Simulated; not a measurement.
# From PBE to G0W0: C3N4 (graphitic carbon nitride, triazine, flat)

Aim: the quasiparticle gap of C3N4 (graphitic carbon nitride, triazine, flat), starting from PBE.

Program: an electronic-structure code. Level of theory: PBE, then G0W0 on it, plane waves, PAW. Results are calculated unless marked as measured.

This is a report of a sequence of runs, with most program output left out.

## Step 1: The starting structure

The cell holds 7 atoms: 3 C and 4 N. Cell: a = 4.780 Å, b = 4.780 Å, c = 27.200 Å, α = 90.0°, β = 90.0°, γ = 120.0°. Vacuum lies along c.

Structure file:

```xyz
7
Lattice="4.7800 0.0000 0.0000 -2.3900 4.1396 0.0000 0.0000 0.0000 27.2000" Properties=species:S:1:pos:R:3
C    -1.1950    3.4497   13.6000
C     2.3900    1.3799   13.6000
C     1.1950    3.4497   13.6000
N     1.1950    0.6899   13.6000
N     0.0000    2.7597   13.6000
N     3.5850    0.6899   13.6000
N     2.3900    2.7597   13.6000
```

The start is a generated structure, not a measured one. The Coulomb interaction is cut off across the vacuum.

## Step 2: Relaxing the structure

A relaxation at this level of theory: leftover forces would pass straight into the levels.

This step: DFT, PBE, plane waves, PAW; PAW set soft_1.

input.yaml

```yaml
crystal:
  lattice:
    - [4.78, 0.0, 0.0]
    - [-2.39, 4.1396014301, 0.0]
    - [0.0, 0.0, 27.2]
  atoms:
    - { symbol: C, position: [0.1666666667, 0.8333333333, 0.5] }
    - { symbol: C, position: [0.6666666667, 0.3333333333, 0.5] }
    - { symbol: C, position: [0.6666666667, 0.8333333333, 0.5] }
    - { symbol: "N", position: [0.3333333333, 0.1666666667, 0.5] }
    - { symbol: "N", position: [0.3333333333, 0.6666666667, 0.5] }
    - { symbol: "N", position: [0.8333333333, 0.1666666667, 0.5] }
    - { symbol: "N", position: [0.8333333333, 0.6666666667, 0.5] }
  periodic: [true, true, false]
kpoints:
  mp_grid: { grid: [6, 6, 1] }
hamiltonian:
  xc: pbe
  pseudopotentials: { kind: paw, paw: { folder: soft_1 } }
scf:
  occupations: { method: fermi_dirac, width: 0.02 }
relax:
  f_tol: 0.01
  max_steps: 100
  cell: {}
output:
  write_density: true
  write_potential: true
  elf: true
  volumetric_format: npy
```

On the command line:

```bash
dft run input.yaml --threads 4 --pin off --max-ram 17510MiB --backend cpu --events-out ev --progress --plain --runs-dir out
```

The job ended after 15 s (4 threads of Arm Neoverse V1, shared host; peak memory 0.71 GiB).

The steps of the relaxation:

```csv
step,energy less that of the first step (eV),largest force component (eV/Å),volume (Å³)
1,0.0000,6.6114,538.21
2,-0.7027,2.7804,534.77
3,-0.8584,0.1431,536.17
4,-0.8593,0.1088,539.39
5,-0.8600,0.0172,538.52
6,-0.8600,0.0004,538.59
7*,-0.8601,0.0004,538.59
```

Relaxation steps marked * repeat the geometry before them on a plane-wave basis chosen anew for their cell, so energy and pressure can jump there.

The run keeps the 12 symmetry operations that it works with, so distortions that break them were not tested.

```csv
cell as run,before,after,change
a (Å),4.780,4.782,+0.0 %
b (Å),4.780,4.782,+0.0 %
```

The atoms that moved most (Å, along periodic axes as changes of fractional coordinates times the final cell, across vacuum about the mean position):

| atom | dx | dy | dz | length |
| --- | --- | --- | --- | --- |
| C3 | -0.071 | 0.041 | 0.000 | 0.082 |
| C1 | 0.071 | 0.041 | 0.000 | 0.082 |
| C2 | 0.000 | -0.082 | 0.000 | 0.082 |
| N6 | -0.025 | -0.014 | 0.000 | 0.029 |
| N4 | 0.025 | -0.014 | 0.000 | 0.029 |
| N5 | 0.000 | 0.029 | 0.000 | 0.029 |

The relaxed structure:

```
C N
1.0
     4.78167    0.00000    0.00000
    -2.39083    4.14105    0.00000
     0.00000    0.00000   27.20000
C N
3 4
Direct
  0.18652 0.84326 0.50000
  0.65674 0.31348 0.50000
  0.65674 0.84326 0.50000
  0.33680 0.16320 0.50000
  0.33680 0.67361 0.50000
  0.82639 0.16320 0.50000
  0.83333 0.66667 0.50000
```

## Step 3: Bands along the symmetry lines

The cheap functional maps the bands first; the places of the edges decide which points the dearer methods must see.

The cell differs from the one that the last finished run ended in (c 27.200 → 23.200 Å).

input.yaml

```yaml
crystal:
  lattice:
    - [4.7816677628, 0.0, 0.0]
    - [-2.3908338814, 4.141045755, 0.0]
    - [0.0, 0.0, 23.2]
  atoms:
    - { symbol: C, position: [0.1865246384, 0.8432623192, 0.5] }
    - { symbol: C, position: [0.6567376808, 0.3134753616, 0.5] }
    - { symbol: C, position: [0.6567376808, 0.8432623192, 0.5] }
    - { symbol: "N", position: [0.3368037031, 0.1631962969, 0.5] }
    - { symbol: "N", position: [0.3368037031, 0.6736074062, 0.5] }
    - { symbol: "N", position: [0.8263925938, 0.1631962969, 0.5] }
    - { symbol: "N", position: [0.8333333333, 0.6666666667, 0.5] }
  periodic: [true, true, false]
kpoints:
  mp_grid: { grid: [6, 6, 1] }
  band_path:
    path:
      - [0, 0, 0]
      - [0.5, 0, 0]
      - [0.3333333333333, 0.3333333333333, 0]
      - [0, 0, 0]
    npoints: 10
hamiltonian:
  xc: pbe
  pseudopotentials: { kind: paw, paw: { folder: soft_1 } }
scf:
  occupations: { method: fermi_dirac, width: 0.02 }
  n_extra_bands: 6
output:
  eigenvalues: true
  forces: true
  stress: true
  write_density: true
  write_potential: true
  elf: true
  volumetric_format: npy
```

Run time: 6 s. Hardware: 4 threads; peak memory 0.66 GiB.

Numbers from this step:

```yaml
filled_bands: 16
gap: 1.639 eV
valence_top_at: Γ
conduction_bottom_at: Γ
least_direct_gap: 1.639 eV
cell_height: 23.20 Å
thickness_between_outer_atoms: 0 Å
ionisation_potential_top_face: 4.516 eV
electron_affinity_top_face: 2.877 eV
```

The gap is direct, at Γ.

Electronic bands along the path, in eV, zero at the top of the highest nominally filled band:

```
  point  band 13  band 14  band 15  band 16  band 17  band 18  band 19  band 20
      Γ    -3.64    -2.65     0.00     0.00     1.64     1.64     3.59     4.31
halfway    -3.76    -2.27    -1.15    -0.22     2.01     2.64     4.13     4.85
      M    -3.87    -3.04    -2.19    -0.44     2.40     3.80     5.43     5.94
halfway    -4.07    -3.03    -1.91    -0.75     2.17     4.18     5.65     6.10
      K    -3.46    -3.41    -1.69    -1.07     2.02     4.55     6.14     6.31
halfway    -3.90    -2.14    -1.37    -0.39     1.99     3.00     4.30     5.03
      Γ    -3.64    -2.65     0.00     0.00     1.64     1.64     3.59     4.31
```

Valence density in the ca plane at fractional y = 0.163, with atoms of N within 0.2 Å of it. It is the smooth field of the valence electrons, not physical close to the nuclei.

Ten steps, logarithmic in the rise over the least value, from '0' (0.0 e/Å³) to '9' (3.7 e/Å³), each cell a mean:
```
00000000000000000012578853100000000000000000
00000000000000000013699963100000000000000000
00000000000000000013699963100000000000000000
00000000000000000013589863100000000000000000
00000000000000000012567753100000000000000000
00000000000000000012467652100000000000000000
00000000000000000013578753100000000000000000
00000000000000000013689963100000000000000000
00000000000000000013699973100000000000000000
00000000000000000013589863100000000000000000
00000000000000000002466642000000000000000000
00000000000000000001234321000000000000000000
00000000000000000001345531000000000000000000
```
Columns run along c (16.0 Å, from fractional 0.16 to 0.84 of the cell), rows up along a (4.8 Å). Atoms in or near the plane, at fractional coordinates: N at (0.50, 0.34), N at (0.50, 0.83).

Electrostatic potential energy in the ca plane at fractional y = 0.163, with atoms of N within 0.2 Å of it. With pseudopotentials it is smooth inside the atoms' cores, unlike the true potential.

Ten even steps from '0' (-27 eV) to '9' (1 eV), each cell a mean:
```
99999999999999999999831389999999999999999999
99999999999999999999500049999999999999999999
99999999999999999999500049999999999999999999
99999999999999999999720279999999999999999999
99999999999999999999741479999999999999999999
99999999999999999999741378999999999999999999
99999999999999999999731379999999999999999999
99999999999999999999500059999999999999999999
99999999999999999999500049999999999999999999
99999999999999999999720179999999999999999999
99999999999999999999986899999999999999999999
99999999999999999999999999999999999999999999
99999999999999999999999999999999999999999999
```
Columns run along c (16.0 Å, from fractional 0.16 to 0.84 of the cell; values clipped at the 3rd and 97th percentile), rows up along a (4.8 Å). Atoms in or near the plane, at fractional coordinates: N at (0.50, 0.34), N at (0.50, 0.83).

## Step 4: The quasiparticle correction

Now the one-shot GW correction: screening in the RPA, then the self-energy of the levels asked for. This step takes PAW set soft_1 files.

This step: G0W0 on PBE, plane waves, PAW; PAW set soft_1.

input.yaml, the sections that differ from step 3:

```yaml
kpoints:
  mp_grid: { grid: [3, 3, 1] }
scf:
  occupations: { method: fixed }
  convergence: { dr2_threshold: 1.0e-10 }
gw:
  n_empty_bands: 546
  ecut_chi: 65.0
  qp_bands: [v2, c2]
  qp_kpoints: band_edges
  screening: { model: contour_deformation }
# crystal, hamiltonian: as in step 3
# output: removed
```

Elapsed: 1.8 min, on 4 threads; peak memory 4.6 GiB; 6.8 min of CPU time.

Numbers from this step:

- bands summed: 562
- plane waves in the screening matrix: 553
- q-points in the mesh: 9
- G0W0 gap on the mesh: 4.208 eV
- k of the valence top: 0, 0, 0
- k of the conduction bottom: 0, 0, 0
- starting gap on the mesh: 1.638 eV
- Z at the valence top: 0.7551
- Z at the conduction bottom: 0.7800
- least direct G0W0 gap on the computed points: 4.208 eV

The gap on the mesh goes from 1.64 eV to 4.21 eV, a correction of +2.57 eV. Between the two edge states, bare exchange in place of the xc potential would open the gap by 9.79 eV, and correlation takes back 7.22 eV.

Limits: finite bands, cutoff and mesh; coarse mesh for a sheet. v1 is the top filled band, c1 the lowest empty one. Levels before and after the correction, in eV, zero at the valence-band top of each column:

```
           conduction bottom  valence top
Kohn-Sham               1.64         0.00
     G0W0               4.21         0.00
```

|  | level | occupation | energy (eV) |
| --- | --- | --- | --- |
| Kohn-Sham | Γ v2-v1 | 2 | 0.000 |
| Kohn-Sham | Γ c1-c2 | 0 | 1.638 |
| G0W0 | Γ v2-v1 | 2 | 0.000 |
| G0W0 | Γ c1-c2 | 0 | 4.208 |

The parts of the quasiparticle energy at the two band edges (eV; QP = start + Σx + Σc − Vxc):

```csv
run,edge,start,Σx,Σc,Vxc,Z,QP
G0W0,valence top,-4.52,-24.34,4.04,-19.49,0.76,-5.32
G0W0,conduction bottom,-2.88,-10.39,-3.18,-15.33,0.78,-1.11
```

## Step 5: Outcome

```json
{
  "PBE gap": "1.64 eV, direct",
  "G0W0 gap on the mesh": "4.21 eV, from k = Γ to k = Γ",
  "GW settings": "3×3×1 mesh, 546 empty bands, screening to 65 eV, PAW set soft_1 files",
  "known limits": "not at the basis limit; coarse mesh for a sheet"
}
```

**Reading.** The correction moves the gap on the mesh from 1.64 eV to 4.21 eV (+2.57 eV): the valence edge shifts by −0.81 eV and the conduction edge by +1.76 eV on the run's own scale; in a sheet such absolute shifts are far from their band limit. Z is 0.76 and 0.78 at the edges, as usual for well-defined quasiparticles. The GW step took 1.8 min, about 18 times the 6 s of the PBE step. The run is at finite bands, cutoff and mesh; with a second rung (562 bands and 65 eV gave 4.21 eV, 1020 bands and 97.5 eV 4.18 eV), a line in one over the bands estimates the limit at 4.14 eV on this mesh. The mesh in the plane is coarse for a sheet; gap and any exciton binding can still move on denser ones.

[Paths, hosts, dates, memory and timing lines, banners, echoed tables and standing remarks are left out of the program output.]

[Logs are printed without paths, hosts, clocks, repeated set-up lines and the standing remarks that a program may print on its own settings, such as how far it seeks lower states.]

[Runs of the session that timed out or met a known fault of the program may be left out.]

[Cells called generated may have been cut or substituted from an entry of the Crystallography Open Database or the Materials Project.]

[Hosts, paths, dates, database ids (printed as entryN), source tags and the programs' standing remarks are cut or masked in the printed files.]
